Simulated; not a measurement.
# I on Au(111), fcc start, 2x2 cell: work function, bands and core levels

Aim: how the adsorbate changes the work function, the valence spectrum and the core levels in I on Au(111), fcc start, 2x2 cell.

Method: DFT, PBE, plane-wave PAW, scalar-relativistic; PAW set soft_1, in the first sound run; inputs show where later runs differ.

**1. Starting point**

The cell holds 4 atoms: 4 Au. Cell: a = 2.942 Å, b = 2.942 Å, c = 22.205 Å, α = 90.0°, β = 90.0°, γ = 60.0°. It derives from Au. Vacuum lies along c.

**2. The clean face**

The clean face is the reference for what the added atoms change.

Contents of input.yaml:

```yaml
crystal:
  lattice:
    - [2.9415642097, 0.0, 0.0]
    - [1.4707821049, 2.5474693325, 0.0]
    - [0.0, 0.0, 22.2053313595]
  atoms:
    - { symbol: Au, position: [0.0, 0.0, 0.662243275] }
    - { symbol: Au, position: [0.666666667, 0.666666667, 0.554081092] }
    - { symbol: Au, position: [0.333333333, 0.333333333, 0.445918908] }
    - { symbol: Au, position: [0.0, 0.0, 0.337756725] }
kpoints:
  mp_grid: { grid: [18, 18, 1] }
scf:
  occupations: { method: fermi_dirac, width: 0.05 }
  n_extra_bands: 12
hamiltonian:
  xc: pbe
  pseudopotentials: { kind: paw, paw: { folder: soft_1 } }
output:
  forces: true
  write_potential: true
  volumetric_format: []
  dos:
    projected: true
    de: 0.05
    e_range: [-30, 12]
    method: { smearing: { sigma: 0.1, scheme: gaussian } }
efield:
  axis: 3
  dipole_correction: true
relax:
  f_tol: 0.03
  max_steps: 50
  constraints: [{ sites: [2, 3] }]
```

Started as:

```bash
$ dft run input.yaml --threads 8 --pin off --max-ram 40960MiB --backend cuda --events-out ev --progress --plain --runs-dir out
```

Numbers of over 12 decimals in the logs are rounded to 6 here.

Log:

```text
The last accepted step is kept in <dir> (removed where the run ends without a failure and the disk answers)
scf.n_extra_bands = 12 over 38 filled bands (N_el = 76.0): the run solves 50 bands
Engine: dft, aarch64-unknown-linux-gnu
Pseudopotentials: kind: paw
Pseudopotential: Au, paw, valence charge 19, recommended cutoff 420 eV (normal), soft_1/Au.paw
Functional definition: PBE
  parameter kappa = 0.804
  parameter beta = 0.066725
  exchange = pbe_x(kappa = kappa, mu = beta*pi^2/3)
  correlation = pbe_c(beta = beta)
[...]
Crystal: 4 atoms, lattice volume = 166.397 Å³
Basis set: ecut = 420 eV, 3207 PW (Γ), exchange–correlation on 40×40×300 points (8 copies of the dense FFT grid, shifted against one another)
Bands: 50, of which v1, the nominal top of the filled ones, is band 38 counted from 1 (37 counted from 0)
Symmetry: 6 space group operations
k-points: 37 of 324 (time reversal used)
Non-local potential: Au, projectors of the file, l = 0: 3, l = 1: 2, l = 2: 2, l = 3: 1
PAW form: soft (Blöchl's): semilocal exchange-correlation on the pseudo side does not see the compensation charge
PAW one-centre angular grid: Au, 590 points (default); XC on 64 Gauss nodes
Initial density: superposition of atomic densities (neutral atoms: chi_scale 0, normalization atom)
Initial wavefunctions: pseudopotential atomic-orbital guess
[...]
Functional: x = pbe(κ = 0.804, μ = 0.219515), c = pbe(β = 0.066725)
SCF iter   1: F=—  HF=-52605.106037 eV  |F-HF|=—  |Δ(HF+E_count)|=         —  Δρ=4.17e-2  dr2=3.61e0  ethr=3.10e-3  p=0.000 e·Å  D=1.78e-13 V/Å  ΔV_dip=-0.00 eV  dr2_dipole=3.05e-8  V_vac-E_F(+/−)=4.33/4.33 eV  ⟨swp⟩=7.5  Hψ=8170  notcnv=0  defer=69
efield: sawtooth ramp at fractional position 0.9500 (placed from the atoms, in the widest stretch of the axis that holds none; the zero of the levels goes with the place), width 0.1000; the density the first Hamiltonian is built on has a dipole p = 0.000 e·Å; the dipole correction subtracts the counter field D = 1.78e-13 V/Å, which shifts the + side's vacuum level by -0.00 eV against the − side's; the planar-averaged density in the ramp window peaks in size at 1.8e-5 e/Å³
preconditioner: auto → LDOS  [metal: Δε(μ)=0.057 eV  Ē_g=10.029 eV  σ=0.050 eV  W_gap=0.28  n_scr=16 (ndim 8)  ℏωp=19.1 eV  f_vac=0.527  D(μ)=1.26/eV (n_scr^D=8)  β→1.0]
SCF iter   2: F=—  HF=-52605.204106 eV  |F-HF|=—  |Δ(HF+E_count)|=   9.81e-2  Δρ=4.53e-2  dr2=3.21e0  ethr=3.10e-3  p=-0.000 e·Å  D=-4.46e-5 V/Å  ΔV_dip=0.00 eV  dr2_dipole=3.98e-7  V_vac-E_F(+/−)=5.77/5.77 eV  ⟨swp⟩=3.1  Hψ=4483  notcnv=0  defer=175
[...]
SCF iter   7: F=-52604.167274 eV  HF=-52604.167275 eV  |F-HF|=1.01e-6  |Δ(HF+E_count)|=   5.58e-6  Δρ=2.46e-5  dr2=2.07e-6  ethr=2.31e-8  p=-0.000 e·Å  D=-1.07e-7 V/Å  ΔV_dip=0.00 eV  dr2_dipole=6.61e-11  V_vac-E_F(+/−)=5.25/5.25 eV  ⟨swp⟩=19.1  Hψ=18644  notcnv=0
SCF 1 converged in 7 iterations: F = -52604.167274 eV  dr2 = 2.07e-6
  greatest PAW one-centre occupation: 1.000 electrons in one spin orbital (limit 2), on the Au atom at site 0 (counted from 0), in its partial waves of l = 0
relax step   1: F+E_penalty+E_count = -52604.16727428 eV  Δ(F+E_penalty+E_count) = +0.000e0 eV  max|allowed force component| = 1.497e-1 eV/Å  Δτ_max = 0.0000 Å  (7 SCF iters, dr2 threshold 2.25e-5 eV, accepted)
[...]
iter 1 solved again at ethr=9.72e-6 eV; its pass at ethr=3.10e-3 eV (dr2=7.39e-3 eV) is discarded
SCF iter   1: F=—  HF=-52604.165601 eV  |F-HF|=—  |Δ(HF+E_count)|=         —  Δρ=1.48e-3  dr2=7.73e-3  ethr=9.72e-6  p=-0.000 e·Å  D=-2.15e-7 V/Å  ΔV_dip=0.00 eV  dr2_dipole=2.31e-3  V_vac-E_F(+/−)=5.26/5.26 eV  ⟨swp⟩=2.6  Hψ=6158  notcnv=0  defer=181
efield: sawtooth ramp at fractional position 0.9500 (handed on by an earlier solve), width 0.1000; the density the first Hamiltonian is built on has a dipole p = -0.000 e·Å; the dipole correction subtracts the counter field D = -2.15e-7 V/Å, which shifts the + side's vacuum level by +0.00 eV against the − side's; the planar-averaged density in the ramp window peaks in size at 1.8e-5 e/Å³
[...]
SCF 2 converged in 5 iterations: F = -52604.166265 eV  dr2 = 1.36e-6
[...]
relax step   2: F+E_penalty+E_count = -52604.16626494 eV  Δ(F+E_penalty+E_count) = +1.009e-3 eV  max|allowed force component| = 1.870e-1 eV/Å  Δτ_max = 0.0552 Å  (5 SCF iters, dr2 threshold 1.40e-6 eV, rejected (line search))
[...]
SCF 3 converged in 6 iterations: F = -52604.168954 eV  dr2 = 3.86e-8
[...]
relax step   3: F+E_penalty+E_count = -52604.16895372 eV  Δ(F+E_penalty+E_count) = -1.679e-3 eV  max|allowed force component| = 3.324e-3 eV/Å  Δτ_max = 0.0228 Å  (6 SCF iters, accepted)
[...]
SCF converged after 6 iterations
Free energy (F): -52604.168954 eV
Harris-Foulkes:  -52604.168954 eV  (|F-HF|=2.00e-8)
Internal energy: -52604.153168 eV  (E = F + TS)
E sigma→0 (E₀):  -52604.161061 eV
Entropy (-TS):   -0.015786 eV (-3.947 meV/atom)
Fermi energy:    5.217616 eV
Dipole field:    D = -0.000554 V/Å  (p = -0.000509 e·Å, saw-weighted, corrected)
Work function:   Φ+ = 5.2625 eV   Φ− = 5.2502 eV
Levels:          The Fermi level and band energies are counted from a zero that moves with the ramp; work functions are not
--- Per-component energies (eV) ---
  E_band       = -1959.006671
  E_kinetic    = 2308.303215
  E_local      = -93278.538176  (includes V_loc(G=0)·N_el)
  E_nonlocal   = 392.822296
  E_hartree    = 45623.164731
  E_xc         = -858.034189
  E_vxc        = -1041.376298  (∫ρ·V_xc dr)
  E_paw        = -38927.319336  (= ΣΔE_a)
  E_vpaw       = -1586.523956  (= ΣTr[D̂ρ^β])
  E_aug_tail   = 0.006583  (compensation charges beyond the density's cutoff)
  E_efield     = 0.000000  (sawtooth field / dipole correction)
  E_vefield    = -0.000246  (∫n·V_field dr)
  E_ewald      = 32135.441709
  E_smearing   = -0.015786  (= −TS)
  E_closure    = 0.000000  (closes the sum)
  Σ components = -52604.168954   (vs F -52604.168954, Δ=0.00e0)
--- Forces (eV/Å), atoms counted from 1 ---
  atom   1  Au     0.00000000     0.00000000     0.00332441
  atom   2  Au     0.00000000     0.00000000     0.00056886
  atom   3  Au     0.00000000    -0.00000000     0.06458501
  atom   4  Au    -0.00000000    -0.00000000    -0.06846751
  max |Σ_I F_I| component: 1.08e-5 eV/Å
--- Band table (eV; the first three rows and the last of 37) ---
  k-point 0: bands = [... 34 lower, 2.5769, 3.0565, 3.0565, 3.3588, 3.3588, 4.2069, 5.6190, 9.8244, ... 8 higher]
  k-point 1: bands = [... 34 lower, 2.6524, 2.9281, 3.0547, 3.2584, 3.3622, 4.3918, 5.8780, 9.8721, ... 8 higher]
  k-point 2: bands = [... 34 lower, 2.5873, 2.7363, 3.0493, 3.2605, 3.3714, 4.7884, 6.5041, 10.0173, ... 8 higher]
  k-point 36: bands = [... 34 lower, 3.2227, 3.2244, 8.0187, 8.0225, 8.0640, 8.6475, 10.0054, 10.0102, ... 8 higher]
--- Relaxed structure (3 steps of the walk, 2 accepted, 0 SCFs on fresh bases) ---
  F+E_penalty+E_count = -52604.16895372 eV   max|allowed force component| = 3.324e-3 eV/Å
  atoms:
    - { symbol: Au, position: [0, 0, 0.662214] }
    - { symbol: Au, position: [0.666667, 0.666667, 0.553056] }
    - { symbol: Au, position: [0.333333, 0.333333, 0.445918908] }
    - { symbol: Au, position: [0.0, 0.0, 0.337757] }
```

Wall time 3.2 s (1 × NVIDIA GB200 with 8 threads of Arm Neoverse V2, shared host); peak memory 1.2 GiB; 7.9 s of CPU time.

Relaxation path:

```
step  energy less that of the first step (eV)  largest force component (eV/Å)
   1                                   0.0000                          0.1497
   2                                   0.0010                          0.1870
   3                                  -0.0017                          0.0033
```

Relaxation step 2 was tried and not accepted.

Forces are held to the 6 operations that the run works with; a distortion that breaks them can't arise in this run.

The atoms that moved most (Å):

| atom | dx | dy | dz | length |
| --- | --- | --- | --- | --- |
| Au2 | 0.000 | 0.000 | -0.023 | 0.023 |

Numbers from this step:

| Item | Value |
| --- | --- |
| free energy | -52604.1690 eV |
| energy at zero smearing | -52604.1611 eV |
| smearing term TS | 0.01579 eV |
| Fermi energy | 5.218 eV |
| symmetry operations | 6 |
| zero of energy | Fermi level |
| share of occupied states in no projected shell | 0.0117 of the occupied states in the window |
| DOS at the Fermi level | 2.047 states/eV/cell |
| work function, upper face | 5.263 eV |
| work function, lower face | 5.250 eV |

This run's widths, added to any smearing of the DOS itself: Gaussian 0.3 eV, Lorentzian 0.05 eV plus 0.05 an eV of depth. Intensity against binding energy, zero at the Fermi level; values in % of the maximum within 13 eV:

```csv
binding energy (eV),21.2 eV,100 eV,600 eV,1486.7 eV,8047.8 eV
-1.0,0.754,0.707,0.765,0.760,0.779
-0.5,1.05,0.989,1.08,1.07,1.11
0.0,4.63,4.18,5.26,5.12,6.61
0.5,7.18,6.99,7.78,7.44,8.98
1.0,10.3,9.51,10.9,10.7,12.0
1.5,41.2,39.0,41.5,41.2,41.7
2.0,98.8,91.9,99.4,99.4,99.4
2.5,99.6,99.5,97.9,95.4,93.7
3.0,88.2,86.9,87.1,85.2,84.1
3.5,90.4,89.7,89.3,87.2,86.3
4.0,96.5,89.3,97.3,97.5,97.9
4.5,67.3,59.5,68.8,69.8,70.7
5.0,55.7,49.1,57.1,58.0,59.3
5.5,47.2,39.2,49.9,51.4,54.4
6.0,29.0,21.4,32.1,34.0,38.0
6.5,12.4,9.24,14.2,14.9,18.0
7.0,4.29,3.42,5.20,5.26,7.13
7.5,2.22,1.84,2.81,2.78,4.11
8.0,1.35,1.15,1.72,1.70,2.56
8.5,0.941,0.806,1.20,1.18,1.80
9.0,0.687,0.594,0.799,0.797,1.05
9.5,0.534,0.464,0.583,0.588,0.685
10.0,0.433,0.379,0.464,0.469,0.527
```

The planar mean, electrostatic potential oscillates, so the rows of the table below give means over windows of 1 Å about each position, cut where the curve ends. Its maxima inside the range that stand out by 2 % of the span (Å: eV): 8.7: 1.02, 11.1: 0.831, 13.5: 1.18. Its minima: 7.5: -15.4, 9.9: -15.7, 12.3: -15.7, 14.7: -15.4.

From the Fermi level. Planar mean, electrostatic potential against z; means over each step:

| z (Å) | planar mean, electrostatic potential (eV) |
| --- | --- |
| 0 | 5.26 |
| 1 | 5.25 |
| 2 | 5.25 |
| 3 | 5.25 |
| 4 | 5.24 |
| 5 | 5.17 |
| 6 | 3.92 |
| 7 | -8.69 |
| 8 | -8.93 |
| 9 | -3.22 |
| 10 | -13.6 |
| 11 | -1.73 |
| 12 | -12.1 |
| 13 | -5.73 |
| 14 | -5.68 |
| 15 | -11.6 |
| 16 | 2.75 |
| 17 | 5.12 |
| 18 | 5.25 |
| 19 | 5.26 |
| 20 | 5.26 |
| 21 | 5.26 |
| 22 | 5.26 |

The spectra weight each projected shell by its atomic cross section (Dirac–Hartree–Slater) and angular factor, for unpolarised light with the analyser at 90° from the beam. Broadening, on top of any smearing of the DOS itself: a Gaussian of 0.3 eV and a Lorentzian of 0.05 eV plus 0.05 times the binding energy (full widths), Fermi edge at 20 K. Each atom is damped by exp[−depth/(λ cos θ)], θ = 75° from the normal, λ from the universal curve. Curves are cut 10 eV under the photon energy, above any shell that the free atom's threshold puts out of reach, or at the lower edge of the window: 10.5 eV at 21.2 eV, 10.5 eV at 100 eV, 10.5 eV at 600 eV, 10.5 eV at 1486.7 eV and 10.5 eV at 8047.8 eV. Dipole terms alone, which is rough above 3 keV; no background, satellites or final-state effects.

Share of each shell in the spectrum's area (%), by photon energy:

```csv
shell,21.2 eV,100 eV,600 eV,1486.7 eV,8047.8 eV
Au 6s,0.4,0.5,1.8,1.4,4.5
Au 5d,99.5,99.5,98.1,98.6,95.3
```

Cross sections used, in Mb an electron:

```csv
shell,21.2 eV,100 eV,600 eV,1486.7 eV,8047.8 eV
Au 6s,0.081,0.0087,0.0011,2.8e-4,1.5e-5
Au 5d,3.0,0.18,0.0082,0.0024,3.9e-5
```

At the Fermi level the DOS is 2.05 states/eV a cell.

**3. Relaxing the atoms**

System of this step: Au16I. The cell holds 17 atoms: 1 I and 16 Au. Its edges and angles: a = 5.883 Å, b = 5.883 Å, c = 24.155 Å, α = 90.0°, β = 90.0°, γ = 60.0°. It derives from Au. How the cell was made: adsorbate; added: I; site: fcc; coverage 0.25 monolayer; cell: 2x2; on one face. Regions: ad, 1 atom (1 I); L1, 4 atoms (4 Au); L2, 4 atoms (4 Au); L3, 4 atoms (4 Au); rest, 4 atoms (4 Au). Vacuum lies along c.

Levels and vacuum steps follow bond lengths, so the atoms are relaxed first. 8 atoms are held to stand for the bulk. A dipole correction cancels the field between unlike faces.

Contents of input.yaml:

```yaml
crystal:
  lattice:
    - [5.8831284195, 0.0, 0.0]
    - [2.9415642097, 5.094938665, 0.0]
    - [0.0, 0.0, 24.1553313595]
  atoms:
    - { symbol: I, position: [0.168223494, 0.166666667, 0.689509538] }
    - { symbol: Au, position: [0.0, 0.0, 0.608782018] }
    - { symbol: Au, position: [0.5, 0.0, 0.608782018] }
    - { symbol: Au, position: [0.0, 0.5, 0.608782018] }
    - { symbol: Au, position: [0.5, 0.5, 0.608782018] }
    - { symbol: Au, position: [0.833333333, 0.333333333, 0.509351499] }
    - { symbol: Au, position: [0.333333333, 0.333333333, 0.509351499] }
    - { symbol: Au, position: [0.833333333, 0.833333333, 0.509351499] }
    - { symbol: Au, position: [0.333333333, 0.833333333, 0.509351499] }
    - { symbol: Au, position: [0.166666667, 0.166666667, 0.409920981] }
    - { symbol: Au, position: [0.666666667, 0.166666667, 0.409920981] }
    - { symbol: Au, position: [0.166666667, 0.666666667, 0.409920981] }
    - { symbol: Au, position: [0.666666667, 0.666666667, 0.409920981] }
    - { symbol: Au, position: [0.0, 0.0, 0.310490462] }
    - { symbol: Au, position: [0.5, 0.0, 0.310490462] }
    - { symbol: Au, position: [0.0, 0.5, 0.310490462] }
    - { symbol: Au, position: [0.5, 0.5, 0.310490462] }
kpoints:
  mp_grid: { grid: [6, 6, 1] }
scf:
  occupations: { method: fermi_dirac, width: 0.05 }
  n_extra_bands: 14
hamiltonian:
  xc: pbe
  pseudopotentials: { kind: paw, paw: { folder: soft_1 } }
output:
  forces: true
  write_potential: true
  volumetric_format: []
efield:
  axis: 3
  dipole_correction: true
relax:
  f_tol: 0.03
  max_steps: 45
  constraints: [{ sites: [9, 10, 11, 12, 13, 14, 15, 16] }]
```

Log:

```text
[...]
concurrent solve slots: 7 of 8 are kept, ahead of what memory takes: no pass of the eigensolver takes more rounds on 7
[...]
Crystal: 17 atoms, lattice volume = 724.036 Å³
Basis set: ecut = 420 eV, 14073 PW (Γ), exchange–correlation on 80×80×324 points (8 copies of the dense FFT grid, shifted against one another)
Bands: 175, of which v1, the nominal top of the filled ones, is band 161 counted from 1 (160 counted from 0)
Symmetry: 1 space group operations
[...]
k-points: 20 of 36 (time reversal used)
[...]
SCF iter   1: F=—  HF=-217933.400513 eV  |F-HF|=—  |Δ(HF+E_count)|=         —  Δρ=4.00e-2  dr2=1.47e1  ethr=3.10e-3  p=-0.000 e·Å  D=-2.34e-6 V/Å  ΔV_dip=0.00 eV  dr2_dipole=7.47e-1  V_vac-E_F(+/−)=4.17/4.17 eV  ⟨swp⟩=6.5  Hψ=14480  notcnv=0  defer=20
[...]
SCF iter   2: F=—  HF=-217932.137586 eV  |F-HF|=—  |Δ(HF+E_count)|=    1.26e0  Δρ=3.58e-2  dr2=8.49e0  ethr=3.10e-3  p=0.142 e·Å  D=3.56e-2 V/Å  ΔV_dip=-0.86 eV  dr2_dipole=6.00e-2  V_vac-E_F(+/−)=4.26/5.11 eV  ⟨swp⟩=3.0  Hψ=7540  notcnv=0  defer=80
[...]
SCF iter   8: F=-217929.660493 eV  HF=-217929.660494 eV  |F-HF|=1.34e-7  |Δ(HF+E_count)|=   1.08e-5  Δρ=1.98e-5  dr2=3.88e-6  ethr=7.01e-9  p=0.149 e·Å  D=3.73e-2 V/Å  ΔV_dip=-0.90 eV  dr2_dipole=4.06e-7  V_vac-E_F(+/−)=4.22/5.12 eV  ⟨swp⟩=12.8  Hψ=35866  notcnv=0
SCF 1 converged in 8 iterations: F = -217929.660493 eV  dr2 = 3.88e-6
[...]
relax step   1: F+E_penalty+E_count = -217929.66049340 eV  Δ(F+E_penalty+E_count) = +0.000e0 eV  max|allowed force component| = 3.546e0 eV/Å  Δτ_max = 0.0000 Å  (8 SCF iters, dr2 threshold 2.25e-5 eV, accepted)
[...]
SCF 2 converged in 5 iterations: F = -217930.253633 eV  dr2 = 5.59e-5
[...]
relax step   2: F+E_penalty+E_count = -217930.25363298 eV  Δ(F+E_penalty+E_count) = -5.931e-1 eV  max|allowed force component| = 5.279e-1 eV/Å  Δτ_max = 0.1949 Å  (5 SCF iters, dr2 threshold 1.00e-4 eV, accepted)
[...]
SCF 3 converged in 6 iterations: F = -217930.349790 eV  dr2 = 4.36e-6
relax step   3: F+E_penalty+E_count = -217930.34979000 eV  Δ(F+E_penalty+E_count) = -9.616e-2 eV  max|allowed force component| = 2.365e-1 eV/Å  Δτ_max = 0.2000 Å  (6 SCF iters, dr2 threshold 1.74e-5 eV, accepted)
[...]
relax step   4: F+E_penalty+E_count = -217930.36266014 eV  Δ(F+E_penalty+E_count) = -1.287e-2 eV  max|allowed force component| = 3.344e-2 eV/Å  Δτ_max = 0.0399 Å  (5 SCF iters, dr2 threshold 3.50e-6 eV, accepted)
[...]
SCF 5 converged in 4 iterations: F = -217930.362837 eV  dr2 = 8.59e-8
relax step   5: F+E_penalty+E_count = -217930.36283684 eV  Δ(F+E_penalty+E_count) = -1.767e-4 eV  max|allowed force component| = 2.310e-3 eV/Å  Δτ_max = 0.0040 Å  (4 SCF iters, accepted)
[...]
SCF converged after 4 iterations
[...]
--- Relaxed structure (5 steps of the walk, 5 accepted, 0 SCFs on fresh bases) ---
  F+E_penalty+E_count = -217930.36283684 eV   max|allowed force component| = 2.310e-3 eV/Å
  atoms:
    - { symbol: I, position: [0.166925, 0.166668, 0.705507] }
    - { symbol: Au, position: [-0.00348934, -0.00356476, 0.608968] }
    - { symbol: Au, position: [0.507266, -0.00359559, 0.608981] }
    - { symbol: Au, position: [-0.00350489, 0.507160, 0.608975] }
    - { symbol: Au, position: [0.500072, 0.500000, 0.602801] }
    - { symbol: Au, position: [0.836404, 0.331812, 0.507414] }
    - { symbol: Au, position: [0.331839, 0.331812, 0.507416] }
    - { symbol: Au, position: [0.833350, 0.833333, 0.511128] }
    - { symbol: Au, position: [0.331839, 0.836377, 0.507415] }
    - { symbol: Au, position: [0.166666667, 0.166666667, 0.409920981] }
    - { symbol: Au, position: [0.666667, 0.166666667, 0.409920981] }
    - { symbol: Au, position: [0.166667, 0.666666667, 0.409920981] }
    - { symbol: Au, position: [0.666667, 0.666666667, 0.409920981] }
    - { symbol: Au, position: [0.0, 0.0, 0.310490462] }
    - { symbol: Au, position: [0.5, 0.0, 0.310490462] }
    - { symbol: Au, position: [0.0, 0.5, 0.310490462] }
    - { symbol: Au, position: [0.5, 0.5, 0.310490462] }
```

Run time: 6.1 s. Hardware: 1 × NVIDIA GB200 with 8 threads; peak memory 1.5 GiB; 23 s of CPU time.

Step by step:

| step | energy less that of the first step (eV) | largest force component (eV/Å) |
| --- | --- | --- |
| 1 | 0.0000 | 3.5460 |
| 2 | -0.5931 | 0.5279 |
| 3 | -0.6893 | 0.2365 |
| 4 | -0.7022 | 0.0334 |
| 5 | -0.7023 | 0.0023 |

The atoms that moved most (Å):

| atom | dx | dy | dz | length |
| --- | --- | --- | --- | --- |
| I1 | -0.008 | 0.000 | 0.386 | 0.386 |
| Au5 | 0.000 | 0.000 | -0.144 | 0.144 |
| Au6 | 0.014 | -0.008 | -0.047 | 0.049 |
| Au9 | 0.000 | 0.016 | -0.047 | 0.049 |
| Au7 | -0.013 | -0.008 | -0.047 | 0.049 |
| Au8 | 0.000 | 0.000 | 0.043 | 0.043 |
| Au3 | 0.032 | -0.018 | 0.005 | 0.037 |
| Au4 | 0.000 | 0.036 | 0.005 | 0.037 |

This step gave:

- free energy: -217930.3628 eV
- energy at zero smearing: -217930.3365 eV
- smearing term TS: 0.05259 eV
- Fermi energy: 5.166 eV
- symmetry operations: 1
- work function, upper face: 4.948 eV
- work function, lower face: 5.146 eV

The relaxation ends 41 meV an atom lower, with a largest force component of 0.0023 eV/Å on the free atoms. Between step 2 and this run (17 atoms) the value for the work function, upper face moves from 5.26 eV to 4.95 eV (-6 %).

[end of part 1 of 4]

[Logs are printed without paths, hosts, clocks, repeated set-up lines and the standing remarks that a program may print on its own settings, such as how far it seeks lower states.]

[Hosts, paths, dates, database ids (printed as entryN), source tags and the programs' standing remarks are cut or masked in the printed files.]

[Maps of the electrostatic potential energy from the program leave out the sawtooth potential of an applied field or a dipole correction, so their vacuum need not be flat; work functions include it.]
